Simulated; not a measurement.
# SrSiAg in the AlB2 type: electron–phonon coupling and resistivity

Aim: how strongly do electrons couple to phonons in SrSiAg in the AlB2 type, and what resistivity does that give?

Main program and level: unnamed code; DFT PBE, scalar-relativistic, plane waves, PAW; PAW set soft_1.

This is a report of a sequence of runs, with most program output left out.

The structure was built from a prototype and need not be the compound's stable phase.

## Step 1: Set-up

Symmetry: P-6m2, No. 187, hexagonal system. The conventional cell has a = 4.681 Å, b = 4.681 Å, c = 4.915 Å, α = 90.00°, β = 90.00°, γ = 120.00°. Sr has 6 Ag at 3.65 Å and 6 Si at 3.65 Å nearest. Nearest to Si lie 3 Ag at 2.70 Å and 6 Sr at 3.65 Å. Ag has 3 Si at 2.70 Å and 6 Sr at 3.65 Å nearest. Farther neighbours are not listed.

Structure file:

```cif
data_structure
_symmetry_space_group_name_H-M 'P 1'
_symmetry_Int_Tables_number 1
_cell_length_a 4.6814
_cell_length_b 4.6814
_cell_length_c 4.9155
_cell_angle_alpha 90.000
_cell_angle_beta 90.000
_cell_angle_gamma 120.000
_cell_volume 93.29
loop_
_atom_site_label
_atom_site_type_symbol
_atom_site_fract_x
_atom_site_fract_y
_atom_site_fract_z
_atom_site_occupancy
Sr1 Sr 0.00000 0.00000 0.00000 1
Si2 Si 0.33333 0.66667 0.50000 1
Ag3 Ag 0.66667 0.33333 0.50000 1
```

## Step 2: Relaxing cell and atoms

Lattice constant and positions set the bands and the force constants, so the cell is relaxed first.

File input.yaml:

```yaml
crystal:
  lattice:
    - [4.68141, 0.0, 0.0]
    - [-2.34071, 4.05422, 0.0]
    - [0.0, 0.0, 4.91548]
  atoms:
    - { symbol: Sr, position: [0.0, 0.0, 0.0] }
    - { symbol: Si, position: [0.33333333, 0.66666667, 0.5] }
    - { symbol: Ag, position: [0.66666667, 0.33333333, 0.5] }
kpoints:
  mp_grid: { grid: [9, 9, 6] }
hamiltonian:
  xc: pbe
  pseudopotentials: { kind: paw, paw: { folder: soft_1 } }
scf:
  occupations: { method: gaussian, width: 0.1 }
output:
  forces: true
  stress: true
  eigenvalues: true
relax:
  adjacent_minimum: "off"
  f_tol: 0.005
  max_steps: 80
  cell: { stress_tol: 0.05 }
```

The run is started by

```sh
$ dft run input.yaml --threads 4 --pin off --max-ram 12288MiB --backend cpu --events-out ev --progress --plain --runs-dir out
```

Run time: 39 s. Hardware: 4 threads of Arm Neoverse V1, shared host; peak memory 0.48 GiB; 2.4 min of CPU time.

Relaxation path:

| step | energy less that of the first step (eV) | largest force component (eV/Å) | pressure (GPa) | volume (Å³) |
| --- | --- | --- | --- | --- |
| 1 | 0.0000 | 0.0000 | -6.60 | 93.29 |
| 2 | -0.3840 | 0.0000 | -2.46 | 80.74 |
| 3 | -0.4139 | 0.0000 | 1.37 | 74.55 |
| 4 | -0.4222 | 0.0000 | -0.02 | 76.31 |
| 5 | -0.4228 | 0.0000 | -0.02 | 76.22 |
| 6 | -0.4236 | 0.0000 | 0.00 | 75.98 |
| 7 | -0.4239 | 0.0000 | 0.00 | 75.80 |
| 8 | -0.4236 | 0.0000 | -0.01 | 75.49 |
| 9 | -0.4240 | 0.0000 | 0.00 | 75.74 |
| 10 | -0.4240 | 0.0000 | 0.00 | 75.59 |
| 11 | -0.4240 | 0.0000 | 0.00 | 75.69 |
| 12* | -0.4219 | 0.0000 | -0.01 | 75.69 |

Relaxation steps marked * repeat the geometry before them on a plane-wave basis chosen anew for their cell, so energy and pressure can jump there. Relaxation steps 8, 10 were tried and not accepted.

Forces are held to the 12 operations that the run works with; a distortion that breaks them can't arise in this run.

| conventional cell, symmetrised | before | after | change |
| --- | --- | --- | --- |
| a (Å) | 4.681 | 4.448 | -5.0 % |
| b (Å) | 4.681 | 4.448 | -5.0 % |
| c (Å) | 4.915 | 4.416 | -10.2 % |
| volume (Å³/atom) | 31.10 | 25.23 | -18.9 % |

The relaxed structure:

```
Sr Si Ag
1.0
     4.44847    0.00000    0.00000
    -2.22424    3.85249    0.00000
     0.00000    0.00000    4.41646
Sr Si Ag
1 1 1
Cartesian
  0.0000 0.0000 0.0000
  0.0000 2.5683 2.2082
  2.2242 1.2842 2.2082
```

Numbers from this step:

- pressure: -0.007519 GPa
- volume per atom: 25.23 Å³/atom
- metallic on mesh: yes
- gap on the k-mesh: 0 eV

The largest force is now zero by symmetry and the largest stress component 0.024 GPa.

## Step 3: Relaxation

The cell moved far, so the relaxation is started again from the new cell to confirm it.

input.yaml, the sections that differ from step 2:

```yaml
crystal:
  lattice:
    - [4.4484721257, 2.7431e-06, 0.0]
    - [-2.2242384385, 3.8524884973, 0.0]
    - [0.0, 0.0, 4.4164554553]
  atoms:
    - { symbol: Sr, position: [0.0, 0.0, 0.0] }
    - { symbol: Si, position: [0.3333333333, 0.6666666667, 0.5] }
    - { symbol: Ag, position: [0.6666666667, 0.3333333333, 0.5] }
kpoints:
  mp_grid: { grid: [9, 9, 8] }
# hamiltonian, scf, output, relax: as in step 2
```

It took 14 s on 4 threads; peak memory 0.46 GiB; 51 s of CPU time.

Relaxation path:

| step | energy less that of the first step (eV) | largest force component (eV/Å) | pressure (GPa) | volume (Å³) |
| --- | --- | --- | --- | --- |
| 1 | 0.0000 | 0.0000 | -0.01 | 75.69 |
| 2 | -0.0001 | 0.0000 | -0.01 | 75.73 |
| 3 | -0.0002 | 0.0000 | 0.00 | 75.79 |
| 4 | -0.0002 | 0.0000 | 0.00 | 75.79 |

The log counts 1 steps on a newly chosen plane-wave basis, not all of them marked here; energy and pressure can jump at such steps.

| conventional cell, symmetrised | before | after | change |
| --- | --- | --- | --- |
| a (Å) | 4.448 | 4.441 | -0.2 % |
| b (Å) | 4.448 | 4.441 | -0.2 % |
| c (Å) | 4.416 | 4.438 | +0.5 % |
| volume (Å³/atom) | 25.23 | 25.26 | +0.1 % |

Final coordinates:

```
Sr Si Ag
1.0
     4.44053    0.00000    0.00000
    -2.22027    3.84561    0.00000
     0.00000    0.00000    4.43811
Sr Si Ag
1 1 1
Direct
  0.00000 0.00000 0.00000
  0.33333 0.66667 0.50000
  0.66667 0.33333 0.50000
```

This step gave:

* pressure: 0.001552 GPa
* volume per atom: 25.26 Å³/atom

The largest force is now zero by symmetry and the largest stress component 0.015 GPa.

## Step 4: Relaxing tightly for phonons

No force is left; the cell is relaxed once more with another smearing and tight thresholds.

input.yaml, the sections that differ from step 3:

```yaml
crystal:
  lattice:
    - [4.4405278396, 2.7382e-06, 0.0]
    - [-2.2202662912, 3.8456085462, 0.0]
    - [0.0, 0.0, 4.4381088049]
  atoms:
    - { symbol: Sr, position: [0.0, 0.0, 0.0] }
    - { symbol: Si, position: [0.3333333333, 0.6666666667, 0.5] }
    - { symbol: Ag, position: [0.6666666667, 0.3333333333, 0.5] }
kpoints:
  mp_grid: { grid: [9, 9, 6] }
scf:
  occupations: { method: methfessel_paxton, width: 0.2 }
relax:
  adjacent_minimum: "off"
  f_tol: 0.001
  max_steps: 60
  cell: { stress_tol: 0.01 }
# hamiltonian, output: as in step 3
```

Run time: 11 s. Hardware: 4 threads; peak memory 0.45 GiB; 41 s of CPU time.

The steps of the relaxation:

| step | energy less that of the first step (eV) | largest force component (eV/Å) | pressure (GPa) | volume (Å³) |
| --- | --- | --- | --- | --- |
| 1 | 0.0000 | 0.0000 | -0.01 | 75.79 |
| 2 | 0.0000 | 0.0000 | 0.00 | 75.78 |
| 3 | 0.0000 | 0.0000 | 0.00 | 75.81 |
| 4 | 0.0000 | 0.0000 | 0.00 | 75.81 |

The log counts 1 steps on a newly chosen plane-wave basis, not all of them marked here; energy and pressure can jump at such steps.

| conventional cell, symmetrised | before | after | change |
| --- | --- | --- | --- |
| a (Å) | 4.441 | 4.438 | -0.1 % |
| b (Å) | 4.441 | 4.438 | -0.1 % |
| c (Å) | 4.438 | 4.445 | +0.1 % |
| volume (Å³/atom) | 25.26 | 25.27 | +0.0 % |

Final coordinates:

```cif
data_structure
_symmetry_space_group_name_H-M 'P 1'
_symmetry_Int_Tables_number 1
_cell_length_a 4.4378
_cell_length_b 4.4378
_cell_length_c 4.4447
_cell_angle_alpha 90.000
_cell_angle_beta 90.000
_cell_angle_gamma 120.000
_cell_volume 75.81
loop_
_atom_site_label
_atom_site_type_symbol
_atom_site_fract_x
_atom_site_fract_y
_atom_site_fract_z
_atom_site_occupancy
Sr1 Sr 0.00000 0.00000 0.00000 1
Si2 Si 0.33333 0.66667 0.50000 1
Ag3 Ag 0.66667 0.33333 0.50000 1
```

Numbers from this step:

| Quantity | Value |
| --- | --- |
| pressure | -5.02e-4 GPa |
| volume per atom | 25.27 Å³/atom |

The largest force is now zero by symmetry and the largest stress component 8.1e-4 GPa, small enough for phonons.

## Step 5: Phonons: q 2×2×2, k 4×4×4

Couplings are defined for a stable lattice alone, so phonons come first.

File input.yaml:

```yaml
crystal:
  lattice:
    - [4.4378312586, 2.7366e-06, 0.0]
    - [-2.2189179992, 3.8432732394, 0.0]
    - [0.0, 0.0, 4.4447294157]
  atoms:
    - { symbol: Sr, position: [0.0, 0.0, 0.0] }
    - { symbol: Si, position: [0.3333333333, 0.6666666667, 0.5] }
    - { symbol: Ag, position: [0.6666666667, 0.3333333333, 0.5] }
kpoints:
  mp_grid: { grid: [4, 4, 4] }
hamiltonian:
  xc: pbe
  pseudopotentials: { kind: paw, paw: { folder: soft_1 } }
scf:
  occupations: { method: methfessel_paxton, width: 0.2 }
output:
  eigenvalues: true
phonons:
  method: dfpt
  qmesh: [2, 2, 2]
  temperatures: { t_max: 1000, t_step: 50 }
  qpath:
    path:
      - [[0.0, 0.0, 0.0], [0.5, 0.0, 0.0], [0.33333333, 0.33333333, 0.0], [0.0, 0.0, 0.0], [0.0, 0.0, 0.5], [0.5, 0.0, 0.5], [0.33333333, 0.33333333, 0.5], [0.0, 0.0, 0.5]]
      - [[0.5, 0.0, 0.5], [0.5, 0.0, 0.0]]
      - [[0.33333333, 0.33333333, 0.5], [0.33333333, 0.33333333, 0.0]]
    npoints: 10
```

It took 36 s on 4 threads; peak memory 0.51 GiB.

This step gave:

```
zero point energy                                                              : 0.07178 eV/cell
share of imaginary modes in the plain interpolation between solved wavevectors : 0
highest frequency, solved or plainly interpolated                              : 266.5 cm⁻¹
Debye temperature (second moment)                                              : 268 K
```

Solved on the 2×2×2 mesh alone; all other wavevectors are interpolated. The phonon branches at the labelled points (cm⁻¹):

| point | branch 1 | branch 2 | branch 3 | branch 4 | branch 5 | branch 6 | branch 7 | branch 8 | branch 9 |
| --- | --- | --- | --- | --- | --- | --- | --- | --- | --- |
| Γ | 0 | 0 | 0 | 108 | 108 | 113 | 158 | 255 | 255 |
| halfway | 47 | 52 | 71 | 105 | 107 | 108 | 148 | 238 | 260 |
| M | 79 | 86 | 92 | 93 | 100 | 120 | 135 | 215 | 266 |
| halfway | 80 | 87 | 92 | 94 | 100 | 123 | 133 | 222 | 259 |
| K | 87 | 88 | 89 | 94 | 98 | 128 | 130 | 234 | 247 |
| halfway | 52 | 59 | 81 | 105 | 105 | 108 | 145 | 237 | 259 |
| Γ | 0 | 0 | 0 | 108 | 108 | 113 | 158 | 255 | 255 |
| halfway | 40 | 40 | 52 | 101 | 101 | 105 | 162 | 253 | 253 |
| A | 67 | 67 | 84 | 85 | 86 | 86 | 168 | 251 | 251 |
| halfway | 66 | 69 | 76 | 86 | 105 | 111 | 158 | 224 | 256 |
| L | 60 | 84 | 87 | 92 | 113 | 123 | 150 | 189 | 261 |
| halfway | 62 | 83 | 87 | 97 | 113 | 122 | 148 | 199 | 251 |
| H | 65 | 84 | 86 | 106 | 113 | 117 | 147 | 216 | 234 |
| halfway | 67 | 70 | 78 | 87 | 107 | 115 | 156 | 221 | 254 |
| A | 67 | 67 | 84 | 85 | 86 | 86 | 168 | 251 | 251 |
| jump to L | 60 | 84 | 87 | 92 | 113 | 123 | 150 | 189 | 261 |
| halfway | 71 | 80 | 90 | 93 | 108 | 122 | 143 | 201 | 264 |
| M | 79 | 86 | 92 | 93 | 100 | 120 | 135 | 215 | 266 |
| jump to H | 65 | 84 | 86 | 106 | 113 | 117 | 147 | 216 | 234 |
| halfway | 74 | 84 | 86 | 101 | 108 | 121 | 140 | 225 | 240 |
| K | 87 | 88 | 89 | 94 | 98 | 128 | 130 | 234 | 247 |

Lowest modes at the softest wavevector of the mesh. Modes at q = (0.500, 0.500, 0.500), with each element's share of the kinetic energy:

| mode | frequency (cm⁻¹) | Sr % | Si % | Ag % |
| --- | --- | --- | --- | --- |
| 1 | 60.3 | 32 | 8 | 60 |
| 2 | 83.6 | 0 | 10 | 90 |
| 3 | 86.8 | 100 | 0 | 0 |
| 4 | 91.5 | 75 | 3 | 22 |
| 5 | 113.0 | 52 | 9 | 40 |
| 6 | 123.4 | 16 | 9 | 75 |

Displacements in mode 1 (60.3 cm⁻¹), the largest set to 1, in the home cell:
```
Sr1 -0.70  0.41  0.00
Si2  0.00  0.00  0.70
Ag3  0.00  0.00 -1.00
```

Displacements in mode 3 (86.8 cm⁻¹), the largest set to 1, in the home cell:
```
Sr1 0.58 1.00 0.00
Si2 0.00 0.00 0.00
Ag3 0.00 0.00 0.00
```

Among the solved wavevectors the lowest mode, translations apart, is 60.3 cm⁻¹, so these are real on this k mesh.

## Step 6: Coupling and resistivity: q 2×2×2, k 4×4×4, scattering 8×8×8

A first run on coarse meshes.

input.yaml, as its differences from that of step 5:

```diff
@@ -28 +28,6 @@
     npoints: 10
+  electrical_resistivity:
+    mesh: [8, 8, 8]
+    temperatures: [20.0, 50.0, 77.0, 100.0, 150.0, 200.0, 300.0, 400.0, 600.0, 800.0]
+  superconductivity: { mesh: [8, 8, 8], eliashberg_equations: false }
+  electron_occupations: "off"
```

Wall time 62 s (4 threads); peak memory 0.77 GiB.

This step gave:

```
resistivity at 300 K                 : 32.11 μΩ cm, mean of the axes
coupling constant λ                  : 0.5047
density of states at the Fermi level : 1.686 states/eV a spin and cell
log mean phonon energy ħω_log        : 12.87 meV
transport coupling constant λ_tr     : 0.6971, 0.6971, 1.007 (xx, yy, zz)
Drude plasma energy                  : 4.674, 4.674, 3.9 eV (xx, yy, zz)
resistivity times mean free path     : 15.92, 15.92, 15.63 × 10⁻¹⁶ Ω m² (xx, yy, zz)
second-moment phonon energy ħω₂      : 16.10 meV
```

The Eliashberg function α²F has structure finer than the step of the table below, so its rows give means over 1 meV, whole bins alone (the curve runs from 0.129 to 32.9 meV). Peaks (meV: height): α²F 9.7: 0.190, 11.7: 0.220, 12.8: 0.204, 14.8: 0.163, 17.4: 0.538, 28.0: 0.200, 31.9: 0.165; α²F tr 7.9: 0.220, 13.8: 0.373, 18.5: 1.16, 27.5: 0.323, 31.6: 0.311.

Table of Eliashberg function α²F by phonon energy; means over each step:

| phonon energy (meV) | α²F | α²F tr |
| --- | --- | --- |
| 1 | 7.2e-5 | 5.5e-5 |
| 2 | 7.4e-4 | 6.4e-4 |
| 3 | 0.00571 | 0.00541 |
| 4 | 0.0180 | 0.0175 |
| 5 | 0.0385 | 0.0390 |
| 6 | 0.0631 | 0.0695 |
| 7 | 0.0811 | 0.0956 |
| 8 | 0.132 | 0.175 |
| 9 | 0.159 | 0.172 |
| 10 | 0.144 | 0.163 |
| 11 | 0.118 | 0.179 |
| 12 | 0.186 | 0.262 |
| 13 | 0.161 | 0.234 |
| 14 | 0.119 | 0.225 |
| 15 | 0.108 | 0.130 |
| 16 | 0.0211 | 0.0298 |
| 17 | 0.391 | 0.523 |
| 18 | 0.517 | 0.984 |
| 19 | 0.418 | 1.04 |
| 20 | 0.175 | 0.526 |
| 21 | 0.00892 | 0.0306 |
| 22 | 0 | 0 |
| 23 | 9.9e-5 | 2.7e-4 |
| 24 | 0.00810 | 0.0230 |
| 25 | 0.0271 | 0.0833 |
| 26 | 0.0716 | 0.183 |
| 27 | 0.166 | 0.302 |
| 28 | 0.187 | 0.303 |
| 29 | 0.0888 | 0.159 |
| 30 | 0.0641 | 0.0859 |
| 31 | 0.0743 | 0.0999 |
| 32 | 0.128 | 0.232 |

Resistivity, by row:

| T (K) | ρ_xx (μΩ cm) | ρ_yy | ρ_zz | ρ by Ziman's lowest order, mean | ρ by relaxation times, mean | within 2 % of the coarser mesh |
| --- | --- | --- | --- | --- | --- | --- |
| 20 | 0.08376 | 0.08376 | 0.1847 | 0.2439 | 0.1346 | no |
| 50 | 1.408 | 1.408 | 3.592 | 2.815 | 2.062 | no |
| 77 | 3.636 | 3.636 | 9.141 | 6.332 | 5.079 | no |
| 100 | 5.825 | 5.825 | 14.18 | 9.434 | 7.88 | no |
| 150 | 10.52 | 10.52 | 24.26 | 15.88 | 13.68 | no |
| 200 | 14.87 | 14.87 | 33.39 | 21.93 | 19 | no |
| 300 | 22.94 | 22.94 | 50.44 | 33.36 | 28.91 | no |
| 400 | 30.67 | 30.67 | 66.74 | 44.33 | 38.41 | no |
| 600 | 45.85 | 45.85 | 97.92 | 65.59 | 56.9 | no |
| 800 | 60.98 | 60.98 | 127.8 | 86.42 | 75.11 | no |

By its own test the run is not converged in the mesh. λ = 0.505 and 32.1 μΩ cm at 300 K. The run's own test puts 81 % between its two finest meshes on the component of the resistivity at 300 K that moves most, so it is not converged. By the run's own test λ moves by 34 % between its two finest scattering meshes.

## Step 7: Resistivity: q 3×3×2, k 6×6×6, scattering 8×8×8

The next rung changes the q mesh, which sets the reach of the force constants and couplings; the k mesh of the density and its response; the phonon self-energy between the q points, now taken in.

input.yaml, as its differences from that of step 6:

```diff
@@ -10,3 +10,3 @@
 kpoints:
-  mp_grid: { grid: [4, 4, 4] }
+  mp_grid: { grid: [6, 6, 6] }
 hamiltonian:
@@ -20,3 +20,3 @@
   method: dfpt
-  qmesh: [2, 2, 2]
+  qmesh: [3, 3, 2]
   temperatures: { t_max: 1000, t_step: 50 }
@@ -31,3 +31,2 @@
     temperatures: [20.0, 50.0, 77.0, 100.0, 150.0, 200.0, 300.0, 400.0, 600.0, 800.0]
-  superconductivity: { mesh: [8, 8, 8], eliashberg_equations: false }
-  electron_occupations: "off"
+  superconductivity: { mesh: [8, 8, 8] }
```

Wall time 9 min (4 threads); peak memory 4.4 GiB.

Numbers from this step:

```
zero point energy                                 : 0.07472 eV/cell
highest frequency, solved or plainly interpolated : 285.5 cm⁻¹
Debye temperature (second moment)                 : 282 K
resistivity at 300 K                              : 43.11 μΩ cm, mean of the axes
coupling constant λ                               : 0.5665
density of states at the Fermi level              : 0.9176 states/eV a spin and cell
log mean phonon energy ħω_log                     : 11.24 meV
transport coupling constant λ_tr                  : 0.4983, 0.4983, 1.018 (xx, yy, zz)
Drude plasma energy                               : 4.621, 4.621, 3.852 eV (xx, yy, zz)
resistivity times mean free path                  : 16.6, 16.6, 16.01 × 10⁻¹⁶ Ω m² (xx, yy, zz)
second-moment phonon energy ħω₂                   : 15.36 meV
```

The run reports squared frequencies that differ by up to 28 % between the solve mesh and the fine mesh. Some states were left unconverged by the eigensolver. By its own test the run is not converged in the mesh. λ = 0.567 and 43.1 μΩ cm at 300 K, against 0.505 and 32.1 in the run with q 2×2×2, k 4×4×4, scattering 8×8×8 (+12.2 % and +34.3 %). The run's own test puts 56 % between its two finest meshes on the component of the resistivity at 300 K that moves most, more than that change; on the next coarser mesh the mean ρ changes by +21.3 % between the two runs, against +34.3 % on the finest. By the run's own test λ moves by 31 % between its two finest scattering meshes.

## Step 8: Resistivity: scattering mesh 12×12×12

The next rung changes the scattering mesh, which samples the Fermi surface.

input.yaml, as its differences from that of step 7:

```diff
@@ -29,4 +29,4 @@
   electrical_resistivity:
-    mesh: [8, 8, 8]
+    mesh: [12, 12, 12]
     temperatures: [20.0, 50.0, 77.0, 100.0, 150.0, 200.0, 300.0, 400.0, 600.0, 800.0]
-  superconductivity: { mesh: [8, 8, 8] }
+  superconductivity: { mesh: [12, 12, 12] }
```

Elapsed: 9.6 min, on 4 threads; peak memory 4.4 GiB; 38 min of CPU time.

This step gave:

```yaml
resistivity_at_300_k: 40.5 μΩ cm, mean of the axes
coupling_constant_lambda: 0.6124
density_of_states_at_the_fermi_level: 1.082 states/eV a spin and cell
log_mean_phonon_energy_omega_log: 11.01 meV
transport_coupling_constant_lambda_tr: 0.5439, 0.5439, 1.137 (xx, yy, zz)
drude_plasma_energy: 4.672, 4.672, 3.967 eV (xx, yy, zz)
resistivity_times_mean_free_path: 16.31, 16.31, 14.43 × 10⁻¹⁶ Ω m² (xx, yy, zz)
second_moment_phonon_energy_omega: 15.12 meV
```

The run reports squared frequencies that differ by up to 28 % between the solve mesh and the fine mesh. Some states were left unconverged by the eigensolver. By its own test the run is not converged in the mesh. λ = 0.612 and 40.5 μΩ cm at 300 K, against 0.567 and 43.1 in the run with q 3×3×2, k 6×6×6, scattering 8×8×8 (+8.1 % and -6.1 %). The run's own test puts 26 % between its two finest meshes on the component of the resistivity at 300 K that moves most, more than that change.

[end of part 1 of 2]

[Logs are printed without paths, hosts, clocks, repeated set-up lines and the standing remarks that a program may print on its own settings, such as how far it seeks lower states.]

[Hosts, paths, dates, database ids (printed as entryN), source tags and the programs' standing remarks are cut or masked in the printed files.]
